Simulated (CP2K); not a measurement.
# Core excitations of methyl isocyanide

Where do the core excitations of methyl isocyanide lie (N K and C K edges), and which settings decide that?

Calculated with CP2K 2026.2; linear-response TDDFT with core-valence separation, all-electron GAPW.

Report form: the programs' logs are mostly left out.

## Step 1: Starting point

Bond lengths: C1–N2 1.426 Å, N2–C3 1.171 Å, C1–H4 1.093 Å, C1–H5 1.093 Å, C1–H6 1.093 Å. Angles: C1–N2–C3 180.0°, N2–C1–H4 109.8°, N2–C1–H5 109.8°, N2–C1–H6 109.8°, H4–C1–H5 109.1°, H4–C1–H6 109.1°, H5–C1–H6 109.1°.

## Step 2: Geometry

The start structure is a rough guess, built from the bonding pattern.

Input file run.inp:

```
&GLOBAL
  PROJECT mol
  RUN_TYPE GEO_OPT
  PRINT_LEVEL LOW
  PREFERRED_DIAG_LIBRARY SCALAPACK
&END GLOBAL
&MOTION
  &GEO_OPT
    OPTIMIZER BFGS
    MAX_ITER 60
    MAX_FORCE 6.0E-4
    MAX_DR 6.0E-3
    RMS_DR 3.0E-3
  &END GEO_OPT
&END MOTION
&FORCE_EVAL
  &DFT
    BASIS_SET_FILE_NAME BASIS_MOLOPT_UZH
    POTENTIAL_FILE_NAME POTENTIAL_UZH
    CHARGE 0
    &MGRID
      CUTOFF 320
      REL_CUTOFF 40
    &END MGRID
    &SCF
      EPS_SCF 1.0E-6
      MAX_SCF 60
    &END SCF
    &XC
      &XC_FUNCTIONAL PBE
      &END XC_FUNCTIONAL
    &END XC
  &END DFT
  &SUBSYS
    &CELL
      ABC 10 10 10
      PERIODIC XYZ
    &END CELL
    &TOPOLOGY
      &CENTER_COORDINATES
      &END CENTER_COORDINATES
    &END TOPOLOGY
    &COORD
      C    -0.484800    0.007700   -0.010700
      N     0.940500   -0.015000    0.020700
      C     2.111200   -0.033600    0.046500
      H    -0.850400   -0.693800   -0.765500
      H    -0.882000   -0.279200    0.966800
      H    -0.834400    1.013800   -0.257900
    &END COORD
    &KIND C
      BASIS_SET TZV2P-MOLOPT-PBE-GTH-q4
      POTENTIAL GTH-PBE-q4
    &END KIND
    &KIND N
      BASIS_SET TZV2P-MOLOPT-PBE-GTH-q5
      POTENTIAL GTH-PBE-q5
    &END KIND
    &KIND H
      BASIS_SET TZV2P-MOLOPT-PBE-GTH-q1
      POTENTIAL GTH-PBE-q1
    &END KIND
  &END SUBSYS
&END FORCE_EVAL
```

Run with:

```sh
$ OMP_NUM_THREADS=2 cp2k.psmp -i run.inp -o run.out
```

Elapsed: 39 s, on 2 threads of Arm Neoverse V2, shared host; peak memory 0.58 GiB; 72 s of CPU time.

The optimisation converged. Bond lengths (Å): C1–N2 1.422, N2–C3 1.181, C–H 1.097.

## Step 3: N K edge, PBEh(45%), aug-cc-pVTZ

One atom of each bonding pattern is excited: N2 (bonded to 2 C).

Input file run.inp:

```
&GLOBAL
  PROJECT mol
  RUN_TYPE ENERGY
  PRINT_LEVEL LOW
  PREFERRED_DIAG_LIBRARY SCALAPACK
&END GLOBAL
&FORCE_EVAL
  &DFT
    BASIS_SET_FILE_NAME EMSL_BASIS_SETS
    POTENTIAL_FILE_NAME POTENTIAL
    AUTO_BASIS RI_XAS MEDIUM
    CHARGE 0
    &MGRID
      CUTOFF 300
      REL_CUTOFF 50
      NGRIDS 5
    &END MGRID
    &QS
      METHOD GAPW
    &END QS
    &POISSON
      PERIODIC NONE
      PSOLVER WAVELET
    &END POISSON
    &SCF
      SCF_GUESS ATOMIC
      EPS_SCF 1.0E-07
      MAX_SCF 60
    &END SCF
    &XC
      &XC_FUNCTIONAL
        &HYB_GGA_XC_PBEH
          _BETA 0.45
        &END HYB_GGA_XC_PBEH
      &END XC_FUNCTIONAL
      &HF
        FRACTION 0.45
        &MEMORY
          MAX_MEMORY 3600
        &END MEMORY
      &END HF
    &END XC
    &XAS_TDP
      &DONOR_STATES
        DEFINE_EXCITED BY_INDEX
        ATOM_LIST 2
        STATE_TYPES 1s
        N_SEARCH 3
        LOCALIZE
      &END DONOR_STATES
      TAMM_DANCOFF T
      N_EXCITED 30
      GRID N 150 200
      &KERNEL
        RI_REGION 3
        &XC_FUNCTIONAL
          &HYB_GGA_XC_PBEH
            _BETA 0.45
          &END HYB_GGA_XC_PBEH
        &END XC_FUNCTIONAL
        &EXACT_EXCHANGE
          FRACTION 0.45
        &END EXACT_EXCHANGE
      &END KERNEL
    &END XAS_TDP
    &LOCALIZE
    &END LOCALIZE
  &END DFT
  &SUBSYS
    &CELL
      ABC 11 11 11
      PERIODIC NONE
    &END CELL
    &TOPOLOGY
      &CENTER_COORDINATES
      &END CENTER_COORDINATES
    &END TOPOLOGY
    &COORD
      C    -0.484129    0.007058   -0.001811
      N     0.937717   -0.009070    0.008259
      C     2.118518   -0.032797    0.009679
      H    -0.858534   -0.697918   -0.755036
      H    -0.869492   -0.282339    0.984137
      H    -0.844080    1.015067   -0.245228
    &END COORD
    &KIND C
      BASIS_SET aug-cc-pVTZ
      POTENTIAL ALL
    &END KIND
    &KIND N
      BASIS_SET aug-cc-pVTZ
      POTENTIAL ALL
    &END KIND
    &KIND H
      BASIS_SET aug-cc-pVTZ
      POTENTIAL ALL
    &END KIND
  &END SUBSYS
&END FORCE_EVAL
```

Wall time 43 s (2 threads); peak memory 2.3 GiB; 78 s of CPU time.

207 basis functions. The leading line of an atom is its first one with 35 % of the strongest within 2.5 eV of its lowest line over the strength cut. The first lines with a strength over 0.0015, states within 0.01 eV together:

| atom | energy (eV) | states | strength, one atom |
| --- | --- | --- | --- |
| N2 (bonded to 2 C) | 396.73 | 2 | 0.0836 |
|  | 400.20 | 1 | 0.0097 |
|  | 401.22 | 1 | 0.0050 |
|  | 401.50 | 2 | 0.0025 |
|  | 401.56 | 1 | 0.0022 |
|  | 402.46 | 1 | 0.0019 |
|  | 403.06 | 1 | 0.0024 |

On this uncorrected scale the thresholds (GW2X ionisation energy less its shift, from the run below) lie at N2 401.3 eV; lines above them are discretised continuum.

Broadened with Gaussians of full width 0.5 eV, alike atoms added (oscillator strength per eV; rows of zeros left out):

| E (eV) | sum |
| --- | --- |
| 396.25 | 0.013 |
| 396.50 | 0.088 |
| 396.75 | 0.155 |
| 397.00 | 0.070 |
| 397.25 | 0.008 |
| 399.00 | 0.002 |
| 399.25 | 0.002 |
| 399.50 | 0.001 |
| 399.75 | 0.002 |
| 400.00 | 0.012 |
| 400.25 | 0.018 |
| 400.50 | 0.008 |
| 400.75 | 0.002 |
| 401.00 | 0.006 |
| 401.25 | 0.013 |
| 401.50 | 0.012 |
| 401.75 | 0.006 |
| 402.00 | 0.001 |
| 402.25 | 0.002 |
| 402.50 | 0.004 |
| 402.75 | 0.004 |
| 403.00 | 0.008 |
| 403.25 | 0.020 |
| 403.50 | 0.028 |
| 403.75 | 0.011 |
| 404.00 | 0.002 |
| 404.25 | 0.001 |
| 404.50 | 0.001 |
| 405.50 | 0.001 |
| 406.50 | 0.001 |
| 406.75 | 0.002 |
| 407.00 | 0.001 |
| 407.25 | 0.003 |
| 407.50 | 0.006 |
| 407.75 | 0.005 |
| 408.00 | 0.001 |

## Step 4: GW2X correction, N K edge

Changed: GW2X switched on. The orbitals of the earlier run with this functional and basis are copied in, so most of the SCF is skipped.

run.inp, as its differences from that of step 3:

```diff
@@ -25,3 +25,3 @@
     &SCF
-      SCF_GUESS ATOMIC
+      SCF_GUESS RESTART
       EPS_SCF 1.0E-07
@@ -64,2 +64,4 @@
       &END KERNEL
+      &GW2X
+      &END GW2X
     &END XAS_TDP
```

The job ended after 20 s (2 threads; peak memory 2.5 GiB).

The closing ENERGY line (-131.933 Ha) differs from the SCF total energy (-132.608 Ha); it is printed after the GW2X step and isn't used here.

Against PBEh(45%) in aug-cc-pVTZ, the leading line moves by +3.56 eV, to 400.29 eV.

| atom | GW2X shift (eV) | core ionisation energy (eV) | leading line (eV) | term value (eV) |
| --- | --- | --- | --- | --- |
| N2 | 3.56 | 404.84 | 400.29 | 4.55 |

## Step 5: C K edge, PBEh(45%), aug-cc-pVTZ

One atom of each bonding pattern is excited: C1 (bonded to N and 3 H) and C3 (bonded to N).

run.inp, as its differences from that of step 4:

```diff
@@ -45,4 +45,4 @@
         DEFINE_EXCITED BY_INDEX
-        ATOM_LIST 2
-        STATE_TYPES 1s
+        ATOM_LIST 1 3
+        STATE_TYPES 1s 1s
         N_SEARCH 3
@@ -52,3 +52,3 @@
       N_EXCITED 30
-      GRID N 150 200
+      GRID C 150 200
       &KERNEL
@@ -64,4 +64,2 @@
       &END KERNEL
-      &GW2X
-      &END GW2X
     &END XAS_TDP
```

Wall time 22 s (2 threads); peak memory 2.3 GiB; 40 s of CPU time.

207 basis functions. The leading line of an atom is its first one with 35 % of the strongest within 2.5 eV of its lowest line over the strength cut. The first lines with a strength over 0.0015, states within 0.01 eV together:

| atom | energy (eV) | states | strength, one atom |
| --- | --- | --- | --- |
| C1 (bonded to N and 3 H) | 285.08 | 1 | 0.0033 |
|  | 285.43 | 2 | 0.0344 |
|  | 286.08 | 1 | 0.0271 |
|  | 286.75 | 2 | 0.0161 |
|  | 287.21 | 1 | 0.0261 |
|  | 287.58 | 2 | 0.0137 |
|  | 288.29 | 2 | 0.0222 |
| C3 (bonded to N) | 281.27 | 2 | 0.1444 |
|  | 286.08 | 1 | 0.0039 |
|  | 286.10 | 2 | 0.0063 |
|  | 286.95 | 2 | 0.0056 |
|  | 287.65 | 1 | 0.0020 |
|  | 288.66 | 2 | 0.0019 |
|  | 288.90 | 1 | 0.0130 |

On this uncorrected scale the thresholds (GW2X ionisation energy less its shift, from the run below) lie at C1 287.7 and C3 286.8 eV; lines above them are discretised continuum.

Broadened with Gaussians of full width 0.5 eV, alike atoms added (oscillator strength per eV; rows of zeros left out):

| E (eV) | sum | C1 | C3 |
| --- | --- | --- | --- |
| 280.75 | 0.014 | 0.000 | 0.014 |
| 281.00 | 0.121 | 0.000 | 0.121 |
| 281.25 | 0.268 | 0.000 | 0.268 |
| 281.50 | 0.151 | 0.000 | 0.151 |
| 281.75 | 0.022 | 0.000 | 0.022 |
| 282.00 | 0.001 | 0.000 | 0.001 |
| 284.75 | 0.002 | 0.002 | 0.000 |
| 285.00 | 0.015 | 0.015 | 0.000 |
| 285.25 | 0.050 | 0.050 | 0.000 |
| 285.50 | 0.063 | 0.063 | 0.000 |
| 285.75 | 0.042 | 0.036 | 0.005 |
| 286.00 | 0.067 | 0.049 | 0.017 |
| 286.25 | 0.053 | 0.038 | 0.015 |
| 286.50 | 0.026 | 0.022 | 0.004 |
| 286.75 | 0.042 | 0.035 | 0.007 |
| 287.00 | 0.056 | 0.046 | 0.010 |
| 287.25 | 0.062 | 0.058 | 0.005 |
| 287.50 | 0.048 | 0.044 | 0.004 |
| 287.75 | 0.028 | 0.023 | 0.005 |
| 288.00 | 0.023 | 0.020 | 0.003 |
| 288.25 | 0.046 | 0.044 | 0.002 |
| 288.50 | 0.046 | 0.039 | 0.007 |
| 288.75 | 0.043 | 0.021 | 0.022 |
| 289.00 | 0.029 | 0.006 | 0.023 |
| 289.25 | 0.007 | 0.001 | 0.007 |
| 289.50 | 0.001 | 0.000 | 0.001 |
| 289.75 | 0.002 | 0.001 | 0.001 |
| 290.00 | 0.010 | 0.003 | 0.007 |
| 290.25 | 0.023 | 0.012 | 0.011 |
| 290.50 | 0.034 | 0.028 | 0.006 |
| 290.75 | 0.028 | 0.021 | 0.007 |
| 291.00 | 0.014 | 0.004 | 0.010 |
| 291.25 | 0.004 | 0.000 | 0.004 |
| 291.50 | 0.005 | 0.004 | 0.001 |
| 291.75 | 0.027 | 0.019 | 0.008 |
| 292.00 | 0.043 | 0.023 | 0.021 |
| 292.25 | 0.029 | 0.014 | 0.015 |
| 292.50 | 0.021 | 0.016 | 0.005 |
| 292.75 | 0.034 | 0.018 | 0.016 |
| 293.00 | 0.045 | 0.013 | 0.031 |
| 293.25 | 0.035 | 0.019 | 0.016 |
| 293.50 | 0.044 | 0.041 | 0.004 |

## Step 6: GW2X correction, C K edge

Changed: GW2X switched on. The orbitals of the earlier run with this functional and basis are copied in, so most of the SCF is skipped.

run.inp, as its differences from that of step 5:

```diff
@@ -64,2 +64,4 @@
       &END KERNEL
+      &GW2X
+      &END GW2X
     &END XAS_TDP
```

Run time: 25 s. Hardware: 2 threads; peak memory 2.6 GiB; 44 s of CPU time.

The closing ENERGY line (-131.933 Ha) differs from the SCF total energy (-132.608 Ha); it is printed after the GW2X step and isn't used here.

Against PBEh(45%) in aug-cc-pVTZ, the leading lines move by +5.41 eV (C1, to 290.84) and +5.77 eV (C3, to 287.04).

| atom | GW2X shift (eV) | core ionisation energy (eV) | leading line (eV) | term value (eV) |
| --- | --- | --- | --- | --- |
| C1 | 5.41 | 293.12 | 290.84 | 2.28 |
| C3 | 5.77 | 292.61 | 287.04 | 5.57 |

## Step 7: Another functional, N K edge

Changed: functional from PBEh(45%) to PBE.

run.inp, as its differences from that of step 3:

```diff
@@ -31,12 +31,5 @@
       &XC_FUNCTIONAL
-        &HYB_GGA_XC_PBEH
-          _BETA 0.45
-        &END HYB_GGA_XC_PBEH
+        &PBE
+        &END PBE
       &END XC_FUNCTIONAL
-      &HF
-        FRACTION 0.45
-        &MEMORY
-          MAX_MEMORY 3600
-        &END MEMORY
-      &END HF
     &END XC
@@ -56,9 +49,5 @@
         &XC_FUNCTIONAL
-          &HYB_GGA_XC_PBEH
-            _BETA 0.45
-          &END HYB_GGA_XC_PBEH
+          &PBE
+          &END PBE
         &END XC_FUNCTIONAL
-        &EXACT_EXCHANGE
-          FRACTION 0.45
-        &END EXACT_EXCHANGE
       &END KERNEL
```

The job ended after 18 s (2 threads; peak memory 1.1 GiB).

Against PBEh(45%) in aug-cc-pVTZ, the leading line moves by -15.40 eV, to 381.33 eV; the strength of N2's goes from 0.0836 to 0.0354. The next line of N2 over the strength cut lies 0.99 eV higher, against 3.47.

## Step 8: Another functional, C K edge

Changed: functional from PBEh(45%) to PBE0.

run.inp, as its differences from that of step 5:

```diff
@@ -25,3 +25,3 @@
     &SCF
-      SCF_GUESS RESTART
+      SCF_GUESS ATOMIC
       EPS_SCF 1.0E-07
@@ -32,3 +32,2 @@
         &HYB_GGA_XC_PBEH
-          _BETA 0.45
         &END HYB_GGA_XC_PBEH
@@ -36,3 +35,3 @@
       &HF
-        FRACTION 0.45
+        FRACTION 0.25
         &MEMORY
@@ -57,3 +56,2 @@
           &HYB_GGA_XC_PBEH
-            _BETA 0.45
           &END HYB_GGA_XC_PBEH
@@ -61,3 +59,3 @@
         &EXACT_EXCHANGE
-          FRACTION 0.45
+          FRACTION 0.25
         &END EXACT_EXCHANGE
```

Elapsed: 45 s, on 2 threads; peak memory 2.3 GiB.

Against PBEh(45%) in aug-cc-pVTZ, the leading line moves by -4.90 eV, to 276.37 eV; the strength of C3's goes from 0.1444 to 0.1097. For C1 the rule picks another line of the list in the two runs, so no shift is given. The next line of C3 over the strength cut lies 2.78 eV higher, against 4.81.

## Step 9: Another basis, N K edge

Changed: basis from aug-cc-pVTZ to 6-31G*.

run.inp, as its differences from that of step 3:

```diff
@@ -86,3 +86,3 @@
     &KIND C
-      BASIS_SET aug-cc-pVTZ
+      BASIS_SET 6-31G*
       POTENTIAL ALL
@@ -90,3 +90,3 @@
     &KIND N
-      BASIS_SET aug-cc-pVTZ
+      BASIS_SET 6-31G*
       POTENTIAL ALL
@@ -94,3 +94,3 @@
     &KIND H
-      BASIS_SET aug-cc-pVTZ
+      BASIS_SET 6-31G*
       POTENTIAL ALL
```

Run time: 12 s. Hardware: 2 threads; peak memory 0.97 GiB.

Against PBEh(45%) in aug-cc-pVTZ, the leading line moves by +0.54 eV, to 397.27 eV; the strength of N2's goes from 0.0836 to 0.0791. The next line of N2 over the strength cut lies 3.94 eV higher, against 3.47.

| atom | energy (eV) | states | strength, one atom |
| --- | --- | --- | --- |
| N2 (bonded to 2 C) | 397.27 | 2 | 0.0791 |
|  | 401.21 | 1 | 0.0206 |
|  | 403.39 | 2 | 0.0105 |
|  | 408.11 | 1 | 0.0089 |

## Step 10: GW2X on another functional, C K edge

Changed: functional from PBEh(45%) to PBE0 and GW2X switched on. The orbitals of the earlier run with this functional and basis are copied in, so most of the SCF is skipped.

run.inp, as its differences from that of step 5:

```diff
@@ -32,3 +32,2 @@
         &HYB_GGA_XC_PBEH
-          _BETA 0.45
         &END HYB_GGA_XC_PBEH
@@ -36,3 +35,3 @@
       &HF
-        FRACTION 0.45
+        FRACTION 0.25
         &MEMORY
@@ -57,3 +56,2 @@
           &HYB_GGA_XC_PBEH
-            _BETA 0.45
           &END HYB_GGA_XC_PBEH
@@ -61,5 +59,7 @@
         &EXACT_EXCHANGE
-          FRACTION 0.45
+          FRACTION 0.25
         &END EXACT_EXCHANGE
       &END KERNEL
+      &GW2X
+      &END GW2X
     &END XAS_TDP
```

Run time: 25 s. Hardware: 2 threads; peak memory 2.6 GiB; 44 s of CPU time.

The closing ENERGY line (-131.926 Ha) differs from the SCF total energy (-132.600 Ha); it is printed after the GW2X step and isn't used here.

Against PBEh(45%) in aug-cc-pVTZ, the leading line moves by +7.83 eV, to 289.10 eV. For C1 the rule picks another line of the list in the two runs, so no shift is given. The next line of C3 over the strength cut lies 2.79 eV higher, against 4.81.

| atom | GW2X shift (eV) | core ionisation energy (eV) | leading line (eV) | term value (eV) |
| --- | --- | --- | --- | --- |
| C1 | 12.50 | 292.82 | 291.40 | 1.42 |
| C3 | 12.74 | 292.08 | 289.10 | 2.98 |

## Step 11: Another basis, N K edge

Changed: basis from aug-cc-pVTZ to pc-1.

run.inp, as its differences from that of step 3:

```diff
@@ -86,3 +86,3 @@
     &KIND C
-      BASIS_SET aug-cc-pVTZ
+      BASIS_SET pc-1
       POTENTIAL ALL
@@ -90,3 +90,3 @@
     &KIND N
-      BASIS_SET aug-cc-pVTZ
+      BASIS_SET pc-1
       POTENTIAL ALL
@@ -94,3 +94,3 @@
     &KIND H
-      BASIS_SET aug-cc-pVTZ
+      BASIS_SET pc-1
       POTENTIAL ALL
```

Elapsed: 14 s, on 2 threads; peak memory 0.98 GiB.

Against PBEh(45%) in aug-cc-pVTZ, the leading line moves by -0.08 eV, to 396.65 eV.

| atom | energy (eV) | states | strength, one atom |
| --- | --- | --- | --- |
| N2 (bonded to 2 C) | 396.65 | 2 | 0.0850 |
|  | 400.11 | 1 | 0.0060 |
|  | 400.87 | 1 | 0.0158 |
|  | 402.00 | 2 | 0.0064 |

## Step 12: The N K edge level by level

| level | exact exchange (%) | N2 (eV) |
| --- | --- | --- |
| PBE | 0 | 381.33 |
| PBEh(45%) | 45 | 396.73 |
| PBEh(45%) + GW2X | 45 | 400.29 |

Leading lines.

## Step 13: The C K edge level by level

| level | exact exchange (%) | C1 (eV) | C3 (eV) |
| --- | --- | --- | --- |
| PBE0 | 25 | 278.90 | 276.37 |
| PBEh(45%) | 45 | 285.43* | 281.27 |
| PBE0 + GW2X | 25 | 291.40 | 289.10 |
| PBEh(45%) + GW2X | 45 | 290.84* | 287.04 |

Leading lines; a star marks one with a weaker line over the strength cut below it.

## Step 14: What came out

```yaml
n_1s_ionisation_energy_pbeh_45_gw2x: N2 404.84 eV
c_1s_ionisation_energy_pbeh_45_gw2x: C1 293.12 and C3 292.61 eV
n_k_edge_leading_lines_pbeh_45_gw2x: N2 400.29 eV
c_k_edge_leading_lines_pbeh_45_gw2x: C1 290.84 eV and C3 287.04 eV
```

**Reading.** At the N K edge the leading line of N2 moves from 381.3 eV (PBE) to 396.7 eV (PBEh(45%)); with GW2X it lies at 400.3 eV (PBEh(45%)). At PBEh(45%) + GW2X the leading lines run from C3 (bonded to N) to C1 (bonded to N and 3 H) over 3.80 eV. Lines are vertical, at one geometry, with no vibrational structure. GW2X ionisation energies and lines can be off by 1 to 2 eV either way, and a good line position may hide errors that cancel. These values hold no scalar relativity, about 0.2 eV for N 1s. Rydberg lines, and the discretised continuum above threshold, depend on the basis and the box.

[Logs are printed without paths, hosts, clocks, repeated set-up lines and the standing remarks that a program may print on its own settings, such as how far it seeks lower states.]

[Hosts, paths, dates, database ids (printed as entryN), source tags and the programs' standing remarks are cut or masked in the printed files.]
